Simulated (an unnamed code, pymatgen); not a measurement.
# An unknown phase: cell and symmetry from its lines

Radiation: Mo Kα1 X-rays, λ = 0.7093 Å. One phase. It contains V, Sc and N.

Simulated with pymatgen: kinematic powder X-ray diffraction, neutral independent atoms without anomalous dispersion, Lorentz-polarisation factor of an unpolarised beam without monochromator; no thermal factor. Listed are lines of intensity 0.1 or more between 2° and 60°.

| 2θ (°) | I |
| --- | --- |
| 9.259 | 1.0 |
| 13.108 | 3.5 |
| 16.072 | 100.0 |
| 18.579 | 65.8 |
| 20.794 | 0.2 |
| 22.805 | 1.1 |
| 26.392 | 43.2 |
| 29.574 | 0.4 |
| 31.053 | 39.3 |
| 32.471 | 14.0 |
| 35.154 | 0.4 |
| 37.669 | 6.1 |
| 40.049 | 0.2 |
| 41.195 | 13.8 |
| 42.316 | 15.5 |
| 46.581 | 10.7 |
| 48.603 | 0.2 |
| 49.591 | 9.1 |
| 54.331 | 3.1 |
| 57.042 | 8.5 |
| 57.928 | 6.3 |

**Task.** Index the lines, give the cell and say what the absences tell of the space group.

Take 1/d² = (2 sin θ/λ)² for each line. The values are whole multiples N of one number, 0.051790 Å⁻², so the metric is cubic with N = h² + k² + l².

| 2θ (°) | 1/d² (Å⁻²) | N | hkl | a = d√N (Å) |
| --- | --- | --- | --- | --- |
| 9.259 | 0.05179 | 1 | 100 | 4.3940 |
| 13.108 | 0.10358 | 2 | 110 | 4.3942 |
| 16.072 | 0.15538 | 3 | 111 | 4.3941 |
| 18.579 | 0.20717 | 4 | 200 | 4.3940 |
| 20.794 | 0.25894 | 5 | 210 | 4.3943 |
| 22.805 | 0.31075 | 6 | 211 | 4.3941 |
| 26.392 | 0.41433 | 8 | 220 | 4.3941 |
| 29.574 | 0.51791 | 10 | 310 | 4.3941 |
| 31.053 | 0.56970 | 11 | 311 | 4.3941 |
| 32.471 | 0.62149 | 12 | 222 | 4.3942 |
| 35.154 | 0.72507 | 14 | 321 | 4.3942 |
| 37.669 | 0.82863 | 16 | 400 | 4.3942 |
| 40.049 | 0.93223 | 18 | 411, 330 | 4.3941 |
| 41.195 | 0.98400 | 19 | 331 | 4.3942 |
| 42.316 | 1.03579 | 20 | 420 | 4.3942 |
| 46.581 | 1.24296 | 24 | 422 | 4.3942 |
| 48.603 | 1.34654 | 26 | 431, 510 | 4.3942 |
| 49.591 | 1.39835 | 27 | 511, 333 | 4.3941 |
| 54.331 | 1.65730 | 32 | 440 | 4.3942 |
| 57.042 | 1.81264 | 35 | 531 | 4.3942 |
| 57.928 | 1.86448 | 36 | 442, 600 | 4.3941 |

Cell: a = 4.3942 Å; volume 84.8 Å³.

In the true structure no condition holds for general hkl: the lattice is primitive. The space group sets no further condition on zones or rows. Absences alone leave P23, Pm-3, P432, P-43m and Pm-3m; intensities must choose among them.

The lines alone don't give the cell's content. In the model, 1 formula unit of Sc3VN fills the cell, 17.0 Å³ a site, density 3.91 g/cm³.

The structure behind the pattern is Sc3VN in Pm-3m (no. 221):

| site | atom | x | y | z |
| --- | --- | --- | --- | --- |
| 1a | V | 0 | 0 | 0 |
| 3c | Sc | 1/2 | 1/2 | 0 |
| 1b | N | 1/2 | 1/2 | 1/2 |

The structure is made up (other elements in a known structure type) and was relaxed with DFT (PBEsol) in that symmetry; it need not be stable.

Run times and hardware (Sc3VN), all on 4 threads of Arm Neoverse V1, shared host:

| program | run | level | atoms | k-mesh | cutoff | wall time |
| --- | --- | --- | --- | --- | --- | --- |
| pymatgen | X-ray powder pattern | – | – | – | – | 1.7 s |
| unnamed code | cell relaxation | PBEsol, spin-polarised | 5 | 6×6×6 | 420 eV | 10 s |

[A formula made up here can match a known compound.]
